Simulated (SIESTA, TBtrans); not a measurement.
## Transport through 13 atomic layers of Ge(001), Ge-terminated, between Pd(100) leads (relaxed at zero bias, lead layers held)

Which level of theory is enough for the transmission of 13 atomic layers of Ge(001), Ge-terminated, between Pd(100) leads (relaxed at zero bias, lead layers held)? The current runs along the third cell vector; the first and last atoms are layers of the leads.

Program: SIESTA 5.4.2 and TBtrans 5.4.2. Level of theory: PBE, numerical atomic orbitals (DZP), PseudoDojo norm-conserving files converted to PSML; other levels are named step by step, in the first sound run; inputs show where later runs differ. Results are calculated unless marked as measured.

This is a report of a sequence of runs, with most program output left out.

In doubt: a PseudoDojo file used here is known to give poor structures and forces, which bears on pressures, cells, forces and phonons.

## (1) Set-up

The cell holds 39 atoms: 26 Pd and 13 Ge. Its edges and angles: a = 3.940 Å, b = 3.940 Å, c = 45.032 Å, α = 90.0°, β = 90.0°, γ = 90.0°. Regions: left electrode layer, 8 atoms (8 Pd); scattering region, 23 atoms (10 Pd and 13 Ge); right electrode layer, 8 atoms (8 Pd). The structure's axis is c.

## (2) Relaxing the channel

Contact distances set the coupling to the leads, so they are relaxed before any transport step; the lead layers are held so that they stay copies of the electrode cell.

File RELAX.fdf:

```
SystemLabel RELAX
NumberOfAtoms 39
NumberOfSpecies 2
%block ChemicalSpeciesLabel
  1 46 Pd
  2 32 Ge
%endblock ChemicalSpeciesLabel
LatticeConstant 1.0 Ang
%block LatticeVectors
  3.940000 0.000000 0.000000
  0.000000 3.940000 0.000000
  0.000000 0.000000 45.032038
%endblock LatticeVectors
AtomicCoordinatesFormat Ang
%block AtomicCoordinatesAndAtomicSpecies
  0.000000 0.000000 0.985000 1
  1.970000 1.970000 0.985000 1
  1.970000 0.000000 2.955000 1
  0.000000 1.970000 2.955000 1
  0.000000 0.000000 4.925000 1
  1.970000 1.970000 4.925000 1
  1.970000 0.000000 6.895000 1
  0.000000 1.970000 6.895000 1
  0.000000 0.000000 8.865000 1
  1.970000 1.970000 8.865000 1
  1.970000 0.000000 10.835000 1
  0.000000 1.970000 10.835000 1
  0.000000 0.000000 12.637221 2
  1.970000 0.000000 14.119521 2
  1.970000 1.970000 15.601820 2
  0.000000 1.970000 17.084120 2
  0.000000 0.000000 18.566420 2
  1.970000 0.000000 20.048719 2
  1.970000 1.970000 21.531019 2
  0.000000 1.970000 23.013319 2
  0.000000 0.000000 24.495618 2
  1.970000 0.000000 25.977918 2
  1.970000 1.970000 27.460218 2
  0.000000 1.970000 28.942517 2
  0.000000 0.000000 30.424817 2
  1.970000 0.000000 32.227038 1
  0.000000 1.970000 32.227038 1
  0.000000 0.000000 34.197038 1
  1.970000 1.970000 34.197038 1
  1.970000 0.000000 36.167038 1
  0.000000 1.970000 36.167038 1
  0.000000 0.000000 38.137038 1
  1.970000 1.970000 38.137038 1
  1.970000 0.000000 40.107038 1
  0.000000 1.970000 40.107038 1
  0.000000 0.000000 42.077038 1
  1.970000 1.970000 42.077038 1
  1.970000 0.000000 44.047038 1
  0.000000 1.970000 44.047038 1
%endblock AtomicCoordinatesAndAtomicSpecies
XC.Functional GGA
XC.Authors PBE
PAO.BasisSize DZP
PAO.EnergyShift 0.01 Ry
PAO.SplitNorm 0.15
Mesh.Cutoff 200 Ry
ElectronicTemperature 1200 K
Spin non-polarized
MaxSCFIterations 70
SCF.MustConverge true
SCF.DM.Tolerance 0.001
SCF.H.Tolerance 0.01 eV
SCF.Mixer.Method Pulay
SCF.Mixer.Weight 0.06
SCF.Mixer.History 8
WriteMullikenPop 1
%block kgrid.MonkhorstPack
  4 0 0 0.0
  0 4 0 0.0
  0 0 1 0.0
%endblock kgrid.MonkhorstPack
Diag.ParallelOverK true
MD.TypeOfRun Broyden
MD.Steps 14
MD.MaxForceTol 0.1 eV/Ang
MD.MaxDispl 0.15 Ang
Geometry.Must.Converge false
WriteForces true
WriteMDXmol true
%block Geometry.Constraints
  atom [1 -- 8]
  atom [32 -- 39]
%endblock Geometry.Constraints
```

Launch:

```console
> OMP_NUM_THREADS=1 mpirun -n 4 siesta RELAX.fdf > relax.out
```

Wall time 14 min (4 MPI ranks of Arm Neoverse V2, shared host); peak memory 1.4 GiB.

Step by step:

```csv
step,energy less that of the first step (eV)
1,0.0000
2,-0.2151
3,-0.5640
4,-0.5633
5,-0.5848
6,-0.5810
```

The atoms that moved most (Å):

```
atom     dx     dy      dz  length
Ge25  0.000  0.000   0.196   0.196
Ge13  0.000  0.000  -0.196   0.196
Pd12  0.000  0.000   0.078   0.078
Pd26  0.000  0.000  -0.077   0.077
Ge22  0.000  0.000  -0.031   0.031
Ge16  0.000  0.000   0.030   0.030
 Pd9  0.000  0.000   0.017   0.017
Pd28  0.000  0.000  -0.015   0.015
```

Final coordinates:

```xyz
39
Lattice="3.9400 0.0000 0.0000 0.0000 3.9400 0.0000 0.0000 0.0000 45.0320" Properties=species:S:1:pos:R:3 pbc="T T T"
Pd    0.0000    0.0000    0.9850
Pd    1.9700    1.9700    0.9850
Pd    1.9700    0.0000    2.9550
Pd    0.0000    1.9700    2.9550
Pd    0.0000    0.0000    4.9250
Pd    1.9700    1.9700    4.9250
Pd    1.9700    0.0000    6.8950
Pd    0.0000    1.9700    6.8950
Pd    0.0000    0.0000    8.8817
Pd    1.9700    1.9700    8.8628
Pd    1.9700    0.0000   10.8318
Pd    0.0000    1.9700   10.9131
Ge    0.0000    0.0000   12.4414
Ge    1.9700    0.0000   14.1316
Ge    1.9700    1.9700   15.6102
Ge    0.0000    1.9700   17.1144
Ge    0.0000    0.0000   18.5793
Ge    1.9700    0.0000   20.0584
Ge    1.9700    1.9700   21.5305
Ge    0.0000    1.9700   23.0029
Ge    0.0000    0.0000   24.4828
Ge    1.9700    0.0000   25.9473
Ge    1.9700    1.9700   27.4527
Ge    0.0000    1.9700   28.9325
Ge    0.0000    0.0000   30.6212
Pd    1.9700    0.0000   32.1504
Pd    0.0000    1.9700   32.2312
Pd    0.0000    0.0000   34.1821
Pd    1.9700    1.9700   34.2020
Pd    1.9700    0.0000   36.1732
Pd    0.0000    1.9700   36.1570
Pd    0.0000    0.0000   38.1370
Pd    1.9700    1.9700   38.1370
Pd    1.9700    0.0000   40.1070
Pd    0.0000    1.9700   40.1070
Pd    0.0000    0.0000   42.0770
Pd    1.9700    1.9700   42.0770
Pd    1.9700    0.0000   44.0470
Pd    0.0000    1.9700   44.0470
```

This step gave:

```yaml
free_energy: -127415.1848 eV
fermi_energy: -4.722 eV
orbitals: 728
largest_force_component_on_a_free_atom: 0.06372 eV/Å
geometry_steps: 7
```

The path lists 6 of the run's 7 geometries; the energy of the last one is missing from the table. From the first geometry to the last the energy changes by -0.590 eV.

## (3) One principal layer of the lead

This step: PBE, numerical atomic orbitals (DZP), PseudoDojo norm-conserving files converted to PSML; periodic bulk run (SIESTA 5.4.2).

System of this step: principal layer of the lead. The cell holds 8 atoms: 8 Pd. Its edges and angles: a = 3.940 Å, b = 3.940 Å, c = 7.880 Å, α = 90.0°, β = 90.0°, γ = 90.0°. The structure's axis is c.

First the electrode alone: a periodic run of one principal layer, saved for the self-energies. Its Fermi level is the reference for all that follows.

File ELEC.fdf:

```
SystemLabel ELEC
NumberOfAtoms 8
NumberOfSpecies 2
%block ChemicalSpeciesLabel
  1 46 Pd
  2 32 Ge
%endblock ChemicalSpeciesLabel
LatticeConstant 1.0 Ang
%block LatticeVectors
  3.940000 0.000000 0.000000
  0.000000 3.940000 0.000000
  0.000000 0.000000 7.880000
%endblock LatticeVectors
AtomicCoordinatesFormat Ang
%block AtomicCoordinatesAndAtomicSpecies
  0.000000 0.000000 0.985000 1
  1.970000 1.970000 0.985000 1
  1.970000 0.000000 2.955000 1
  0.000000 1.970000 2.955000 1
  0.000000 0.000000 4.925000 1
  1.970000 1.970000 4.925000 1
  1.970000 0.000000 6.895000 1
  0.000000 1.970000 6.895000 1
%endblock AtomicCoordinatesAndAtomicSpecies
XC.Functional GGA
XC.Authors PBE
PAO.BasisSize DZP
PAO.EnergyShift 0.01 Ry
PAO.SplitNorm 0.15
Mesh.Cutoff 300 Ry
ElectronicTemperature 300 K
Spin non-polarized
MaxSCFIterations 200
SCF.MustConverge true
SCF.DM.Tolerance 0.0001
SCF.H.Tolerance 0.001 eV
SCF.Mixer.Method Pulay
SCF.Mixer.Weight 0.05
SCF.Mixer.History 10
WriteMullikenPop 1
%block kgrid.MonkhorstPack
  8 0 0 0.0
  0 8 0 0.0
  0 0 12 0.0
%endblock kgrid.MonkhorstPack
Diag.ParallelOverK true
TS.HS.Save true
TS.DE.Save true
```

Launch:

```console
> OMP_NUM_THREADS=1 mpirun -n 4 siesta ELEC.fdf > periodic.lead.out
```

Wall time 25 s (4 MPI ranks); peak memory 0.85 GiB.

This step gave:

```yaml
free_energy: -29486.8948 eV
fermi_energy: -5.536 eV
orbitals: 152
largest_coupling_past_the_next_principal_layer: 0 eV
```

SIESTA lists orbital radii in bohr. The longest on the lead's atoms, 7.50 bohr, is 3.97 Å, so two such orbitals overlap up to 7.94 Å; the nearest atoms of layers two apart are 10.05 Å apart. The projectors of the pseudopotentials let the Hamiltonian reach a little farther than the overlap.

A principal layer may touch only the next one. The stored Hamiltonian has no element past the next layer.

## (4) Self-consistent junction, 0 V, case PBE, DZP, periodic

This step: PBE, numerical atomic orbitals (DZP), PseudoDojo norm-conserving files converted to PSML; periodic run of the junction (SIESTA 5.4.2).

System of this step: 13 atomic layers of Ge(001), Ge-terminated, between Pd(100) leads as built, then relaxed. The cell holds 39 atoms: 26 Pd and 13 Ge. Its edges and angles: a = 3.940 Å, b = 3.940 Å, c = 45.032 Å, α = 90.0°, β = 90.0°, γ = 90.0°. Regions: left electrode layer, 8 atoms (8 Pd); scattering region, 23 atoms (10 Pd and 13 Ge); right electrode layer, 8 atoms (8 Pd). The structure's axis is c.

The junction runs as a periodic cell, and its Hamiltonian is saved for the transmission.

File DEV.fdf:

```
SystemLabel DEV
NumberOfAtoms 39
NumberOfSpecies 2
%block ChemicalSpeciesLabel
  1 46 Pd
  2 32 Ge
%endblock ChemicalSpeciesLabel
LatticeConstant 1.0 Ang
%block LatticeVectors
  3.940000 0.000000 0.000000
  0.000000 3.940000 0.000000
  0.000000 0.000000 45.032038
%endblock LatticeVectors
AtomicCoordinatesFormat Ang
%block AtomicCoordinatesAndAtomicSpecies
  0.000000 0.000000 0.985000 1
  1.970000 1.970000 0.985000 1
  1.970000 0.000000 2.955000 1
  0.000000 1.970000 2.955000 1
  0.000000 0.000000 4.925000 1
  1.970000 1.970000 4.925000 1
  1.970000 0.000000 6.895000 1
  0.000000 1.970000 6.895000 1
  -0.000000 0.000000 8.881697 1
  1.970000 1.970000 8.862754 1
  1.970000 -0.000000 10.831845 1
  0.000000 1.970000 10.913080 1
  0.000000 -0.000000 12.441382 2
  1.970000 -0.000000 14.131570 2
  1.970000 1.970000 15.610223 2
  0.000000 1.970000 17.114375 2
  0.000000 0.000000 18.579302 2
  1.970000 -0.000000 20.058389 2
  1.970000 1.970000 21.530488 2
  0.000000 1.970000 23.002888 2
  -0.000000 -0.000000 24.482771 2
  1.970000 0.000000 25.947324 2
  1.970000 1.970000 27.452719 2
  0.000000 1.970000 28.932474 2
  -0.000000 -0.000000 30.621206 2
  1.970000 0.000000 32.150373 1
  -0.000000 1.970000 32.231246 1
  0.000000 -0.000000 34.182123 1
  1.970000 1.970000 34.202019 1
  1.970000 0.000000 36.173227 1
  -0.000000 1.970000 36.156970 1
  0.000000 0.000000 38.137038 1
  1.970000 1.970000 38.137038 1
  1.970000 0.000000 40.107038 1
  0.000000 1.970000 40.107038 1
  0.000000 0.000000 42.077038 1
  1.970000 1.970000 42.077038 1
  1.970000 0.000000 44.047038 1
  0.000000 1.970000 44.047038 1
%endblock AtomicCoordinatesAndAtomicSpecies
XC.Functional GGA
XC.Authors PBE
PAO.BasisSize DZP
PAO.EnergyShift 0.01 Ry
PAO.SplitNorm 0.15
Mesh.Cutoff 300 Ry
ElectronicTemperature 300 K
Spin non-polarized
MaxSCFIterations 200
SCF.MustConverge true
SCF.DM.Tolerance 0.0001
SCF.H.Tolerance 0.001 eV
SCF.Mixer.Method Pulay
SCF.Mixer.Weight 0.05
SCF.Mixer.History 10
WriteMullikenPop 1
%block kgrid.MonkhorstPack
  8 0 0 0.0
  0 8 0 0.0
  0 0 2 0.0
%endblock kgrid.MonkhorstPack
%block TS.Elecs
  Left
  Right
%endblock TS.Elecs
%block TS.Elec.Left
  HS ELEC.TSHS
  DM-init bulk
  chemical-potential Left
  semi-inf-direction -A3
  electrode-position 1
  bulk true
  Eta 0.0001 eV
  Out-of-core false
  tbt.Out-of-core false
%endblock TS.Elec.Left
%block TS.Elec.Right
  HS ELEC.TSHS
  DM-init bulk
  chemical-potential Right
  semi-inf-direction +A3
  electrode-position end -1
  bulk true
  Eta 0.0001 eV
  Out-of-core false
  tbt.Out-of-core false
%endblock TS.Elec.Right
%block TS.ChemPots
  Left
  Right
%endblock TS.ChemPots
%block TS.ChemPot.Left
  mu V/2
  contour.eq
    begin
      C-Left
      T-Left
    end
%endblock TS.ChemPot.Left
%block TS.Contour.C-Left
  part circle
  from -110.0 eV + V/2 to -10 kT + V/2
  points 40
  method g-legendre
%endblock TS.Contour.C-Left
%block TS.Contour.T-Left
  part tail
  from prev to inf
  points 10
  method g-fermi
%endblock TS.Contour.T-Left
%block TS.ChemPot.Right
  mu -V/2
  contour.eq
    begin
      C-Right
      T-Right
    end
%endblock TS.ChemPot.Right
%block TS.Contour.C-Right
  part circle
  from -110.0 eV - V/2 to -10 kT - V/2
  points 40
  method g-legendre
%endblock TS.Contour.C-Right
%block TS.Contour.T-Right
  part tail
  from prev to inf
  points 10
  method g-fermi
%endblock TS.Contour.T-Right
TS.Elecs.Neglect.Principal true
TS.Contours.Eq.Pole 2.5 eV
%block TS.Contours.nEq
  neq
%endblock TS.Contours.nEq
%block TS.Contour.nEq.neq
  part line
  from -|V|/2 - 5 kT to |V|/2 + 5 kT
  delta 0.02 eV
  method mid-rule
%endblock TS.Contour.nEq.neq
Diag.ParallelOverK true
SaveElectrostaticPotential true
DM.UseSaveDM true
SolutionMethod diagon
TS.HS.Save true
```

Launch:

```console
> OMP_NUM_THREADS=1 mpirun -n 4 siesta DEV.fdf > periodic.scf0.out
```

The job ended after 18 min (4 MPI ranks; peak memory 1.8 GiB).

This step gave:

- free energy: -127414.6330 eV
- Fermi energy: -4.811 eV
- orbitals: 728
- lead step: 0.01131 eV

This run is periodic; the leads' self-energies come in only at the next step. Counted from each run's Fermi level, the end layer's on-site energies lie 0.011 eV from those of the bulk electrode, a small step on average. The largest force on an atom between the electrode layers is 0.40 eV/Å.

## (5) Transmission at zero bias, case PBE, DZP, periodic

This step: PBE, numerical atomic orbitals (DZP), PseudoDojo norm-conserving files converted to PSML; Hamiltonian of the periodic cell between leads' self-energies (TBtrans 5.4.2).

T(E) comes from the Green function of the saved Hamiltonian with both leads attached, energy by energy.

File TBT.fdf:

```
TS.Voltage 0 eV
TBT.HS DEV.TSHS
%block TBT.k
  14 0 0 0.0
  0 14 0 0.0
  0 0 1 0.0
%endblock TBT.k
%block TBT.Contour.line
  from -1.02 eV to 1.02 eV
  delta 0.04 eV
  method mid-rule
%endblock TBT.Contour.line
TBT.T.Bulk true
TBT.DOS.Gf true
TBT.T.Eig 0
TBT.Elecs.Eta 0.0001 eV
%include DEV.fdf
```

Launch:

```console
> OMP_NUM_THREADS=1 mpirun -n 4 tbtrans TBT.fdf > periodic.tbt0.out
```

The job ended after 7.1 min (4 MPI ranks; peak memory 0.26 GiB).

This step gave:

```yaml
transmission_at_the_fermi_level: 0.1314
open_channels_of_the_lead: 3.163
conductance: 0.1264 G₀
conductance_per_area: 6.31e13 S/m²
```

One spin. Table of transmission by energy, zero at the Fermi level:

```
energy (eV)  transmission
     -1.000         0.362
     -0.960         0.302
     -0.880         0.247
     -0.840         0.244
     -0.800         0.218
     -0.720         0.173
     -0.680         0.167
     -0.640         0.158
     -0.560         0.144
     -0.520         0.140
     -0.480         0.150
     -0.440         0.143
     -0.400         0.128
     -0.360         0.112
     -0.280         0.124
     -0.240         0.133
     -0.200         0.131
     -0.120         0.131
     -0.080         0.127
     -0.040         0.132
      0.000         0.131
      0.040         0.116
      0.080         0.120
      0.120         0.127
      0.200        0.0843
      0.240        0.0519
      0.280        0.0502
      0.360        0.0479
      0.400        0.0500
      0.440        0.0527
      0.520        0.0816
      0.560        0.0839
      0.640        0.0853
      0.680        0.0878
      0.720        0.0995
      0.800         0.130
      0.840         0.146
      0.880         0.130
      0.960         0.147
      1.000         0.161
```

At the mean Fermi level; k in fractions of b1, b2. Transmission by k, the first 40 of 100 rows:

```
      k1       k2    weight         t
 -0.4286        0    0.0102    0.3049
 -0.3571        0    0.0102     0.214
 -0.2857        0    0.0102    0.1025
 -0.2143        0    0.0102   0.06428
 -0.1429        0    0.0102    0.3777
-0.07143        0    0.0102    0.9952
       0        0  0.005102    0.8124
     0.5        0  0.005102    0.1944
 -0.4286  0.07143    0.0102    0.2037
 -0.3571  0.07143    0.0102   0.02723
 -0.2857  0.07143    0.0102   0.04147
 -0.2143  0.07143    0.0102    0.2087
 -0.1429  0.07143    0.0102    0.6768
-0.07143  0.07143    0.0102     1.378
       0  0.07143    0.0102    0.9843
 0.07143  0.07143    0.0102     1.378
  0.1429  0.07143    0.0102    0.6768
  0.2143  0.07143    0.0102    0.2087
  0.2857  0.07143    0.0102   0.04147
  0.3571  0.07143    0.0102   0.02723
  0.4286  0.07143    0.0102    0.2037
     0.5  0.07143    0.0102   0.09817
 -0.4286   0.1429    0.0102  0.002851
 -0.3571   0.1429    0.0102   1.96e-4
 -0.2857   0.1429    0.0102   0.01677
 -0.2143   0.1429    0.0102   0.01331
 -0.1429   0.1429    0.0102    0.3151
-0.07143   0.1429    0.0102    0.4621
       0   0.1429    0.0102    0.3745
 0.07143   0.1429    0.0102    0.4621
  0.1429   0.1429    0.0102    0.3151
  0.2143   0.1429    0.0102   0.01331
  0.2857   0.1429    0.0102   0.01677
  0.3571   0.1429    0.0102   1.96e-4
  0.4286   0.1429    0.0102  0.002851
     0.5   0.1429    0.0102  0.001327
 -0.4286   0.2143    0.0102   5.87e-5
 -0.3571   0.2143    0.0102   4.22e-4
 -0.2857   0.2143    0.0102  0.002362
 -0.2143   0.2143    0.0102   0.01062
```

Mulliken DOS an atom, one spin over height of the atomic layer and energy from the Fermi level.

Ten even steps from '0' (0.0 states/eV) to '9' (13.7 states/eV), each cell a mean:
```
400000000000000000
900000000000000000
300000000000000000
300000000000000000
300000000000000000
300000000000000000
200000000000000000
200000000000000000
200000000000000000
200000000000000000
200000000000000000
200000000000000132
200000000000000001
200000000000000001
300000000000000000
300000000000000000
300000000000000000
400000000000000000
300000000000000000
300000000000000000
600000000000000000
200000000000000000
```
Columns: height of the atomic layer (Å) from 8.87 to 36.2 (not evenly spaced); rows upwards: energy from the Fermi level (eV) from -1 to 1.

One spin. Table of open channels of the lead by energy, zero at the Fermi level:

energy (eV), open channels of the lead and a bar from the least value:
```
   -1.000       4.45 ##########################
   -0.920       4.53 ###########################
   -0.800       4.30 #########################
   -0.720       4.36 #########################
   -0.600       4.65 ############################
   -0.520       4.45 ##########################
   -0.440       4.55 ###########################
   -0.320       4.73 ############################
   -0.240       4.61 ###########################
   -0.160       4.95 ##############################
   -0.040       3.65 ####################
    0.000       3.16 ################
    0.040       2.69 ############
    0.160       1.98 ######
    0.240       1.47 ##
    0.320       1.19 
    0.440       1.31 #
    0.520       1.31 #
    0.600       1.29 #
    0.720       1.33 #
    0.800       1.33 #
    0.920       1.45 ##
    1.000       1.45 ##
```

One spin; device region. The density of states, device by energy, zero at the Fermi level; read off at these points:

```
energy (eV)  density of states, device (states/eV)
     -1.000                                   14.2
     -0.960                                   13.6
     -0.920                                   37.3
     -0.880                                   23.3
     -0.840                                   14.9
     -0.800                                   21.9
     -0.720                                   16.0
     -0.680                                   18.7
     -0.640                                   20.6
     -0.560                                   19.7
     -0.520                                   18.3
     -0.440                                   16.6
     -0.400                                   17.0
     -0.360                                   16.6
     -0.280                                   18.4
     -0.240                                   16.7
     -0.200                                   16.0
     -0.120                                   15.3
     -0.080                                   15.4
     -0.040                                   53.2
      0.000                                   12.4
      0.040                                   11.3
      0.080                                   12.9
      0.120                                   15.0
      0.200                                   11.5
      0.240                                   12.9
      0.280                                   11.5
      0.360                                   9.06
      0.400                                   9.10
      0.440                                   9.43
      0.520                                   10.8
      0.560                                   10.6
      0.640                                   10.4
      0.680                                   10.2
      0.720                                   10.8
      0.800                                   11.4
      0.840                                   15.0
      0.880                                   36.4
      0.960                                   11.6
      1.000                                   10.1
```

The conductance is 0.126 G0. The layers next to the electrodes carry up to 31 times the density of states of their neighbours, as a mean over the energy window, which a clean join to the bulk electrodes would not give, so these densities of states aren't the junction's own. In two junctions of this kind that were run again with their own Hamiltonian in the electrode layers, the excess vanished and the conductance moved by 4 and 5 % (one of them with a smaller broadening too); single k-points can move more. By hand: With G0 = 2e²/h = 77.48 µS, G = 0.126 × 77.48 µS = 9.79 µS, a resistance of 102 kΩ a cell. Per area that is a resistance of 0.0159 Ω µm².

(Part 1 of 2 ends here.)

[Logs are printed without paths, hosts, clocks, repeated set-up lines and the standing remarks that a program may print on its own settings, such as how far it seeks lower states.]

[Hosts, paths, dates, database ids (printed as entryN), source tags and the programs' standing remarks are cut or masked in the printed files.]
